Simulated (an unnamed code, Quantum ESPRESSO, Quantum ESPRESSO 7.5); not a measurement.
# Band edges of Sc2CCl2 MXene, 1 layer under strain

Aim: band edges, gap and stiffness of Sc2CCl2 MXene, 1 layer under biaxial strain.

Method: plane-wave DFT, PBE, GBRV ultrasoft pseudopotentials (geometry by the unnamed code with PAW datasets; geometry under PBE), in Quantum ESPRESSO 7.5.

## 1. Set-up

The cell holds 5 atoms: 2 Cl, 2 Sc and 1 C. Cell: a = 3.226 Å, b = 3.226 Å, c = 21.029 Å, α = 90.0°, β = 90.0°, γ = 120.0°. It derives from Sc2CCl2. Vacuum lies along c.

Structure file:

```cif
data_structure
_symmetry_space_group_name_H-M 'P 1'
_symmetry_Int_Tables_number 1
_cell_length_a 3.2261
_cell_length_b 3.2261
_cell_length_c 21.0291
_cell_angle_alpha 90.000
_cell_angle_beta 90.000
_cell_angle_gamma 120.000
_cell_volume 189.54
loop_
_atom_site_label
_atom_site_type_symbol
_atom_site_fract_x
_atom_site_fract_y
_atom_site_fract_z
_atom_site_occupancy
Cl1 Cl 0.33333 0.66667 0.35665 1
Sc2 Sc 0.66667 0.33333 0.43947 1
C3 C 0.00000 0.00000 0.50000 1
Sc4 Sc 0.33333 0.66667 0.56053 1
Cl5 Cl 0.66667 0.33333 0.64335 1
```

## 2. Relaxation with the unnamed code

The geometry comes first, from a plane-wave PAW code, so that the later runs on this slab share one structure.

The input, input.yaml:

```yaml
crystal:
  lattice:
    - [3.22608, 0.0, 0.0]
    - [-1.61304, 2.7938672346, 0.0]
    - [0.0, 0.0, 21.0291262574]
  atoms:
    - { symbol: Cl, position: [0.3333333333, 0.6666666667, 0.3566481987] }
    - { symbol: Sc, position: [0.6666666667, 0.3333333333, 0.4394684685] }
    - { symbol: C, position: [0.0, 0.0, 0.5] }
    - { symbol: Sc, position: [0.3333333333, 0.6666666667, 0.5605315315] }
    - { symbol: Cl, position: [0.6666666667, 0.3333333333, 0.6433518013] }
kpoints:
  mp_grid: { grid: [12, 12, 1] }
hamiltonian:
  xc: pbe
scf:
  occupations: { method: fermi_dirac, width: 0.05 }
  convergence: { dr2_threshold: 1.0e-08 }
efield:
  axis: 3
  dipole_correction: true
  ramp_position: 0.97
  ramp_width: 0.04
relax:
  f_tol: 0.01
  cell: { fix: [c, alpha, beta] }
output:
  write_potential: true
  write_density: true
  volumetric_format: npy
```

The run is started by

```sh
$ dft run input.yaml --threads 2 --pin off --max-ram 4096MiB --backend cpu --events-out ev --progress --plain --runs-dir out
```

Numbers of over 12 decimals in the logs are rounded to 6 here.

The log of the run:

```text
Warning: relax.cell: scf.convergence.dr2_threshold = 1e-8 eV is looser than the 5e-10 eV advised for a relaxation that steers and ends on the stress (1e-10 eV for each atom of the cell: 5). What an SCF threshold leaves in a stress goes as its square root, and in the free energy as the threshold itself, and one threshold admits the most on a small cell: [figures from the program's tests cut] Set scf.convergence.dr2_threshold to 5e-10 eV or tighter. The threshold is an SCF's pass mark: one that does not reach it within its budget of iterations ends unconverged, or closes short of it on a stop that the run arms, and scf.convergence.dr2_threshold's page says what that costs each kind of run
Engine: dft, x86_64-unknown-linux-gnu
Pseudopotentials: kind: paw
Pseudopotential: Cl, paw, valence charge 7, recommended cutoff 420 eV (normal), Cl.paw
Pseudopotential: Sc, paw, valence charge 11, recommended cutoff 420 eV (normal), Sc.paw
Pseudopotential: C, paw, valence charge 4, recommended cutoff 420 eV (normal), C.paw
Functional definition: PBE
  parameter kappa = 0.804
  parameter beta = 0.066725
  exchange = pbe_x(kappa = kappa, mu = beta*pi^2/3)
  correlation = pbe_c(beta = beta)
Crystal: 5 atoms, lattice volume = 189.541 Å³
Basis set: ecut = 420 eV, 3755 PW (Γ), exchange–correlation on 48×48×288 points (8 copies of the dense FFT grid, shifted against one another)
Bands: 25, of which v1, the nominal top of the filled ones, is band 20 counted from 1 (19 counted from 0)
Symmetry: 6 space group operations
k-points: 19 of 144 (time reversal used)
Non-local potential: Cl, projectors of the file, l = 0: 2, l = 1: 2, l = 2: 2
Non-local potential: Sc, projectors of the file, l = 0: 3, l = 1: 2, l = 2: 3, l = 3: 1
Non-local potential: C, projectors of the file, l = 0: 2, l = 1: 2, l = 2: 1
PAW form: soft (Blöchl's): semilocal exchange-correlation on the pseudo side does not see the compensation charge
PAW one-centre angular grid: Cl, 110 points (default); XC on 64 Gauss nodes
PAW one-centre angular grid: Sc, 590 points (default); XC on 64 Gauss nodes
PAW one-centre angular grid: C, 110 points (default); XC on 64 Gauss nodes
Initial density: superposition of atomic densities (neutral atoms: chi_scale 0, normalization atom), corrected by the library's trained network
Initial wavefunctions: pseudopotential atomic-orbital guess
Functional: x = pbe(κ = 0.804, μ = 0.219515), c = pbe(β = 0.066725)
SCF iter   1: F=—  HF=-6688.825888 eV  |F-HF|=—  |Δ(HF+E_count)|=         —  Δρ=2.37e-3  dr2=5.81e-2  ethr=1.77e-3  p=-0.000 e·Å  D=-3.59e-5 V/Å  ΔV_dip=0.00 eV  dr2_dipole=1.33e-8  V_vac-E_F(+/−)=6.01/6.01 eV  ⟨swp⟩=6.1  Hψ=2309  notcnv=0
efield: sawtooth ramp at fractional position 0.9700 (set: `efield.ramp_position`, or a place that a band, a saddle search or an elastic batch's reference lends), width 0.0400; the density the first Hamiltonian is built on has a dipole p = -0.000 e·Å; the dipole correction subtracts the counter field D = -3.59e-5 V/Å, which shifts the + side's vacuum level by +0.00 eV against the − side's; the planar-averaged density in the ramp window peaks in size at 8.6e-6 e/Å³
preconditioner: auto → none  [insulator: Δε(μ)=0.404 eV  Ē_g=8.772 eV  σ=0.050 eV  W_gap=0.97  n_scr=14 (ndim 8)  ℏωp=13.2 eV  f_vac=0.564  D(μ)=0.03/eV (n_scr^D=0)  ε∞_Penn≈3.3]
SCF iter   2: F=—  HF=-6688.840730 eV  |F-HF|=—  |Δ(HF+E_count)|=   1.48e-2  Δρ=3.64e-3  dr2=1.24e-1  ethr=1.45e-4  p=0.000 e·Å  D=4.39e-5 V/Å  ΔV_dip=-0.00 eV  dr2_dipole=2.21e-7  V_vac-E_F(+/−)=5.13/5.13 eV  ⟨swp⟩=3.0  Hψ=981  notcnv=0  defer=10
SCF iter   3: F=—  HF=-6688.818575 eV  |F-HF|=—  |Δ(HF+E_count)|=   2.22e-2  Δρ=6.39e-4  dr2=1.47e-3  ethr=1.45e-4  p=-0.000 e·Å  D=-9.07e-5 V/Å  ΔV_dip=0.00 eV  dr2_dipole=4.08e-7  V_vac-E_F(+/−)=5.55/5.54 eV  ⟨swp⟩=2.6  Hψ=760  notcnv=0  defer=10
SCF iter   4: F=—  HF=-6688.818656 eV  |F-HF|=—  |Δ(HF+E_count)|=   8.05e-5  Δρ=3.95e-4  dr2=4.40e-4  ethr=3.68e-6  p=0.000 e·Å  D=3.63e-4 V/Å  ΔV_dip=-0.01 eV  dr2_dipole=9.19e-6  V_vac-E_F(+/−)=5.47/5.48 eV  ⟨swp⟩=2.0  Hψ=834  notcnv=0  defer=10
SCF iter   5: F=—  HF=-6688.818693 eV  |F-HF|=—  |Δ(HF+E_count)|=   3.76e-5  Δρ=1.73e-4  dr2=3.17e-4  ethr=1.10e-6  p=-0.001 e·Å  D=-1.05e-3 V/Å  ΔV_dip=0.02 eV  dr2_dipole=7.46e-5  V_vac-E_F(+/−)=5.46/5.43 eV  ⟨swp⟩=2.0  Hψ=657  notcnv=0  defer=10
SCF iter   6: F=—  HF=-6688.818724 eV  |F-HF|=—  |Δ(HF+E_count)|=   3.03e-5  Δρ=1.57e-4  dr2=3.48e-4  ethr=7.93e-7  p=0.001 e·Å  D=1.15e-3 V/Å  ΔV_dip=-0.02 eV  dr2_dipole=8.82e-5  V_vac-E_F(+/−)=5.43/5.45 eV  ⟨swp⟩=2.1  Hψ=538  notcnv=0  defer=10
SCF iter   7: F=—  HF=-6688.818704 eV  |F-HF|=—  |Δ(HF+E_count)|=   1.96e-5  Δρ=8.68e-5  dr2=1.02e-4  ethr=7.93e-7  p=0.001 e·Å  D=6.32e-4 V/Å  ΔV_dip=-0.01 eV  dr2_dipole=2.66e-5  V_vac-E_F(+/−)=5.43/5.45 eV  ⟨swp⟩=1.6  Hψ=487  notcnv=0  defer=10
SCF iter   8: F=—  HF=-6688.818704 eV  |F-HF|=—  |Δ(HF+E_count)|=   3.49e-7  Δρ=2.52e-5  dr2=7.32e-6  ethr=2.55e-7  p=0.000 e·Å  D=9.67e-5 V/Å  ΔV_dip=-0.00 eV  dr2_dipole=1.25e-6  V_vac-E_F(+/−)=5.44/5.44 eV  ⟨swp⟩=2.0  Hψ=522  notcnv=0  defer=10
SCF iter   9: F=—  HF=-6688.818689 eV  |F-HF|=—  |Δ(HF+E_count)|=   1.51e-5  Δρ=5.59e-6  dr2=1.53e-7  ethr=1.83e-8  p=0.000 e·Å  D=2.82e-5 V/Å  ΔV_dip=-0.00 eV  dr2_dipole=3.92e-8  V_vac-E_F(+/−)=5.44/5.44 eV  ⟨swp⟩=2.1  Hψ=621  notcnv=0  defer=10
SCF iter  10: F=-6688.818689 eV  HF=-6688.818689 eV  |F-HF|=5.29e-10  |Δ(HF+E_count)|=   5.47e-8  Δρ=1.89e-6  dr2=4.88e-9  ethr=2.50e-11  p=0.000 e·Å  D=4.03e-6 V/Å  ΔV_dip=-0.00 eV  dr2_dipole=5.53e-10  V_vac-E_F(+/−)=5.44/5.44 eV  ⟨swp⟩=7.9  Hψ=3646  notcnv=0
SCF 1 converged in 10 iterations: F = -6688.818689 eV  dr2 = 4.88e-9
  greatest PAW one-centre occupation: 0.998 electrons in one spin orbital (limit 2), on the Sc atom at site 1 (counted from 0), in its partial waves of l = 0
relax step   1: F+E_penalty+E_count = -6688.81868870 eV  Δ(F+E_penalty+E_count) = +0.000e0 eV  max|allowed force component| = 1.463e-1 eV/Å  Δτ_max = 0.0000 Å  P = +4.667 GPa  Ω = 189.541 Å³  fix = [c, alpha, beta]  reactions: c -0.262 GPa  (10 SCF iters, accepted)
Crystal: 5 atoms, lattice volume = 208.453 Å³
Basis set: ecut = 420 eV, 4103 PW (Γ), exchange–correlation on 48×48×288 points (8 copies of the dense FFT grid, shifted against one another)
Initial density: handed on by an earlier stage of this run
Initial wavefunctions: those handed on with the density
iter 1 solved again at ethr=5.13e-4 eV; its pass at ethr=3.10e-3 eV (dr2=2.05e-1 eV) is discarded
[...]
SCF 3 converged in 11 iterations: F = -6689.349024 eV  dr2 = 2.34e-9
relax step   3: F+E_penalty+E_count = -6689.34902382 eV  Δ(F+E_penalty+E_count) = -4.658e-2 eV  max|allowed force component| = 9.032e-2 eV/Å  Δτ_max = 0.0254 Å  P = -0.046 GPa  Ω = 214.876 Å³  energy of the carried Pulay correction = -4.711e-3 eV  fix = [c, alpha, beta]  reactions: c -0.388 GPa  (11 SCF iters, accepted)
[...]
relax step   4: F+E_penalty+E_count = -6689.35085619 eV  Δ(F+E_penalty+E_count) = -1.832e-3 eV  max|allowed force component| = 3.713e-3 eV/Å  Δτ_max = 0.0165 Å  P = -0.010 GPa  Ω = 215.902 Å³  energy of the carried Pulay correction = -4.889e-3 eV  fix = [c, alpha, beta]  reactions: c -0.036 GPa  (8 SCF iters, accepted)
[...]
relax step   5: F+E_penalty+E_count = -6689.35966700 eV  Δ(F+E_penalty+E_count) = -8.811e-3 eV  max|allowed force component| = 3.863e-3 eV/Å  Δτ_max = 0.0000 Å  P = +0.033 GPa  Ω = 215.902 Å³  fix = [c, alpha, beta]  reactions: c -0.016 GPa  stress off target by 5.80e-2 GPa on what of the cell is left free  SCF on the basis re-selected at this cell (its energy is not comparable with the rows above)  (7 SCF iters)
[...]
relax step   6: F+E_penalty+E_count = -6689.35968205 eV  Δ(F+E_penalty+E_count) = -1.505e-5 eV  max|allowed force component| = 7.407e-4 eV/Å  Δτ_max = 0.0019 Å  P = +0.004 GPa  Ω = 216.197 Å³  energy of the carried Pulay correction = -4.859e-5 eV  fix = [c, alpha, beta]  reactions: c +0.002 GPa  (8 SCF iters, accepted)
iter 1 solved again at ethr=9.26e-7 eV; its pass at ethr=3.10e-3 eV (dr2=3.70e-4 eV) is discarded
SCF iter   1: F=—  HF=-6689.359685 eV  |F-HF|=—  |Δ(HF+E_count)|=         —  Δρ=3.32e-6  dr2=1.30e-8  ethr=9.26e-7  p=0.000 e·Å  D=8.45e-7 V/Å  ΔV_dip=-0.00 eV  dr2_dipole=5.80e-11  V_vac-E_F(+/−)=5.53/5.53 eV  ⟨swp⟩=3.1  Hψ=3514  notcnv=0
efield: sawtooth ramp at fractional position 0.9700 (set: `efield.ramp_position`, or a place that a band, a saddle search or an elastic batch's reference lends), width 0.0400; the density the first Hamiltonian is built on has a dipole p = 0.000 e·Å; the dipole correction subtracts the counter field D = 8.45e-7 V/Å, which shifts the + side's vacuum level by -0.00 eV against the − side's; the planar-averaged density in the ramp window peaks in size at 3.7e-7 e/Å³
eigensolver tolerance schedule: the retry pair's looser diagonalisation over-reported the residual by 28457.69 of it (diagonalisation noise at an unbounded share of the residual, at the tolerance the schedule requests for it); recorded, not acted on — ethr = c·dr2/N_el stays at c = 1.0e-1
preconditioner: auto → none  [insulator: Δε(μ)=0.897 eV  Ē_g=8.567 eV  σ=0.050 eV  W_gap=1.00  n_scr=12 (ndim 8)  ℏωp=12.4 eV  f_vac=0.578  D(μ)=0.00/eV (n_scr^D=0)  ε∞_Penn≈3.1]
SCF iter   2: F=—  HF=-6689.359728 eV  |F-HF|=—  |Δ(HF+E_count)|=   4.27e-5  Δρ=2.91e-6  dr2=2.76e-8  ethr=3.25e-11  p=-0.000 e·Å  D=-4.08e-6 V/Å  ΔV_dip=0.00 eV  dr2_dipole=1.83e-9  V_vac-E_F(+/−)=5.53/5.53 eV  ⟨swp⟩=4.3  Hψ=1458  notcnv=0
SCF iter   3: F=—  HF=-6689.359728 eV  |F-HF|=—  |Δ(HF+E_count)|=   4.63e-7  Δρ=1.82e-6  dr2=1.41e-8  ethr=3.25e-11  p=0.000 e·Å  D=7.69e-6 V/Å  ΔV_dip=-0.00 eV  dr2_dipole=3.05e-9  V_vac-E_F(+/−)=5.53/5.53 eV  ⟨swp⟩=2.0  Hψ=665  notcnv=0
SCF iter   4: F=-6689.359729 eV  HF=-6689.359728 eV  |F-HF|=1.29e-6  |Δ(HF+E_count)|=   1.74e-7  Δρ=1.57e-6  dr2=2.81e-9  ethr=2.50e-11  p=-0.000 e·Å  D=-1.04e-6 V/Å  ΔV_dip=0.00 eV  dr2_dipole=1.75e-10  V_vac-E_F(+/−)=5.53/5.53 eV  ⟨swp⟩=9.0  Hψ=3208  notcnv=0
SCF 7 converged in 4 iterations: F = -6689.359729 eV  dr2 = 2.81e-9
relax step   7: F+E_penalty+E_count = -6689.35972947 eV  Δ(F+E_penalty+E_count) = -4.742e-5 eV  max|allowed force component| = 7.183e-4 eV/Å  Δτ_max = 0.0000 Å  P = +0.004 GPa  Ω = 216.197 Å³  fix = [c, alpha, beta]  reactions: c +0.002 GPa  stress off target by 4.54e-3 GPa on what of the cell is left free  SCF on the basis re-selected at this cell (its energy is not comparable with the rows above)  (4 SCF iters)
basis re-selected at this cell: Δ(F+E_penalty+E_count) = -4.742e-5 eV, ΔP = +0.000 GPa vs the last step (what re-selecting the basis moved, of the pressure what is left beyond the Pulay correction that the steps carried, after the strain that the cell walked since its last selection, with what the two solves' SCF thresholds leave and, on support functions, any second-order correction that the steps lacked; it is no m [...]
WARN: The input density's exchange-correlation potential varies sharply where the density is thin. Do not read a vacuum level from v_tot or v_xc, or from such a field of the output density. On a cell that repeats whose density bears no net charge and no dipole along the vacuum's axis use v_es (v_loc + v_h of the components); under efield.dipole_correction with no amplitude use v_es + v_field, which holds any external [...]
SCF converged after 4 iterations
Free energy (F): -6689.359729 eV
Harris-Foulkes:  -6689.359728 eV  (|F-HF|=1.29e-6)
Internal energy: -6689.359721 eV  (E = F + TS)
E sigma→0 (E₀):  -6689.359725 eV
Entropy (-TS):   -0.000008 eV (-0.002 meV/atom)
Fermi energy:    0.058283 eV
Dipole field:    D = 0.000016 V/Å  (p = 0.000019 e·Å, saw-weighted, corrected)
Work function:   Φ+ = 5.5276 eV   Φ− = 5.5280 eV
Levels:          The Fermi level and band energies are counted from a zero that moves with the ramp; work functions are not
--- Per-component energies (eV) ---
  E_band       = -657.945305
  E_kinetic    = 934.689474
  E_local      = -24231.125691  (includes V_loc(G=0)·N_el)
  E_nonlocal   = 244.303606
  E_hartree    = 11594.718421
  E_xc         = -474.078149
  E_vxc        = -566.089797  (∫ρ·V_xc dr)
  E_paw        = -3326.551402  (= ΣΔE_a)
  E_vpaw       = -229.160584  (= ΣTr[D̂ρ^β])
  E_aug_tail   = 0.000206  (compensation charges beyond the density's cutoff)
  E_efield     = 0.000000  (sawtooth field / dipole correction)
  E_vefield    = -0.000135  (∫n·V_field dr)
  E_ewald      = 8568.683814
  E_smearing   = -0.000008  (= −TS)
  E_closure    = -0.000000  (closes the sum)
  Σ components = -6689.359729   (vs F -6689.359729, Δ=0.00e0)
--- Forces (eV/Å), atoms counted from 1 ---
  atom   1  Cl     0.00000000    -0.00000000    -0.00015637
  atom   2  Sc     0.00000000     0.00000000    -0.00069778
  atom   3  C     -0.00000000    -0.00000000    -0.00003742
  atom   4  Sc     0.00000000    -0.00000000     0.00071461
  atom   5  Cl     0.00000000     0.00000000     0.00015838
  max |Σ_I F_I| component: 1.86e-5 eV/Å
--- Stress (GPa, compression-positive) ---
        0.004537      -0.000000      -0.000000
       -0.000000       0.004537      -0.000000
       -0.000000      -0.000000       0.001923
  P = ⅓ Tr σ = 0.0037 GPa (0.037 kbar)
--- Band table (eV; the first three rows and the last of 19) ---
  k-point 0: bands = [... 16 lower, -2.6483, -1.2743, -0.3921, -0.3921, 2.0810, 2.0810, 2.3725, 3.4413, ... 1 higher]
  k-point 1: bands = [... 16 lower, -2.6876, -1.2323, -0.6194, -0.4488, 1.9589, 2.1927, 2.4355, 3.3672, ... 1 higher]
  k-point 2: bands = [... 16 lower, -2.7940, -1.1910, -1.0550, -0.5604, 1.6068, 2.4814, 2.6192, 3.3355, ... 1 higher]
  k-point 18: bands = [... 16 lower, -3.8191, -1.8631, -1.8631, -0.9196, 2.5831, 2.8711, 2.8711, 3.9097, ... 1 higher]
--- Relaxed structure (5 steps of the walk, 5 accepted, 2 SCFs on fresh bases) ---
  F+E_penalty+E_count = -6689.35972947 eV   max|allowed force component| = 7.183e-4 eV/Å   (the final SCF, on the basis selected at the relaxed cell)
  cell:  # Å, volume = 216.1974 Å³
    - [3.445476, 0, 0]
    - [-1.722738, 2.983870, 0]
    - [0, 0, 21.0291262574]
  atoms:
    - { symbol: Cl, position: [0.333333, 0.666667, 0.362042] }
    - { symbol: Sc, position: [0.666667, 0.333333, 0.441512] }
    - { symbol: C, position: [0, 0, 0.500000] }
    - { symbol: Sc, position: [0.333333, 0.666667, 0.558488] }
    - { symbol: Cl, position: [0.666667, 0.333333, 0.637958] }
```

Wall time 25 s (2 threads of Intel Xeon Platinum 8488C (Sapphire Rapids), shared host); peak memory 0.53 GiB.

Relaxation path:

```tsv
step	energy less that of the first step (eV)	largest force component (eV/Å)	pressure (GPa)	volume (Å³)
1	0.0000	0.1463	4.67	189.54
2	-0.4838	0.5282	1.44	208.45
3	-0.5303	0.0903	-0.05	214.88
4	-0.5322	0.0037	-0.01	215.90
5*	-0.5410	0.0039	0.03	215.90
6	-0.5410	0.0007	0.00	216.20
7*	-0.5410	0.0007	0.00	216.20
```

Relaxation steps marked * repeat the geometry before them on a plane-wave basis chosen anew for their cell, so energy and pressure can jump there.

Forces are held to the 6 operations that the run works with; a distortion that breaks them can't arise in this run.

```tsv
cell as run	before	after	change
a (Å)	3.226	3.445	+6.8 %
b (Å)	3.226	3.445	+6.8 %
```

The atoms that moved most (Å, along periodic axes as changes of fractional coordinates times the final cell, across vacuum about the mean position):

```tsv
atom	dx	dy	dz	length
Cl5	0.000	0.000	-0.113	0.113
Cl1	0.000	0.000	0.113	0.113
Sc2	0.000	0.000	0.043	0.043
Sc4	0.000	0.000	-0.043	0.043
```

The relaxed structure:

```cif
data_structure
_symmetry_space_group_name_H-M 'P 1'
_symmetry_Int_Tables_number 1
_cell_length_a 3.4455
_cell_length_b 3.4455
_cell_length_c 21.0291
_cell_angle_alpha 90.000
_cell_angle_beta 90.000
_cell_angle_gamma 120.000
_cell_volume 216.20
loop_
_atom_site_label
_atom_site_type_symbol
_atom_site_fract_x
_atom_site_fract_y
_atom_site_fract_z
_atom_site_occupancy
Cl1 Cl 0.33333 0.66667 0.36204 1
Sc2 Sc 0.66667 0.33333 0.44151 1
C3 C 0.00000 0.00000 0.50000 1
Sc4 Sc 0.33333 0.66667 0.55849 1
Cl5 Cl 0.66667 0.33333 0.63796 1
```

This step gave:

| Property | Result |
| --- | --- |
| free energy | -6689.3597 eV |
| Fermi energy | 0.05828 eV |
| gap by band count | 0.8968 eV |
| symmetry operations | 6 |
| dipole along the normal | 1.92e-5 e·Å |
| vacuum level at the upper face over a Fermi level inside the gap | 5.528 eV |
| vacuum level at the lower face over a Fermi level inside the gap | 5.528 eV |

(Continued in part 2 of 2.)

[Logs are printed without paths, hosts, clocks, repeated set-up lines and the standing remarks that a program may print on its own settings, such as how far it seeks lower states.]

[Hosts, paths, dates, database ids (printed as entryN), source tags and the programs' standing remarks are cut or masked in the printed files.]

[Maps of the electrostatic potential energy from the unnamed code leave out the sawtooth potential of an applied field or a dipole correction, so their vacuum need not be flat; planar profiles and work functions include it.]
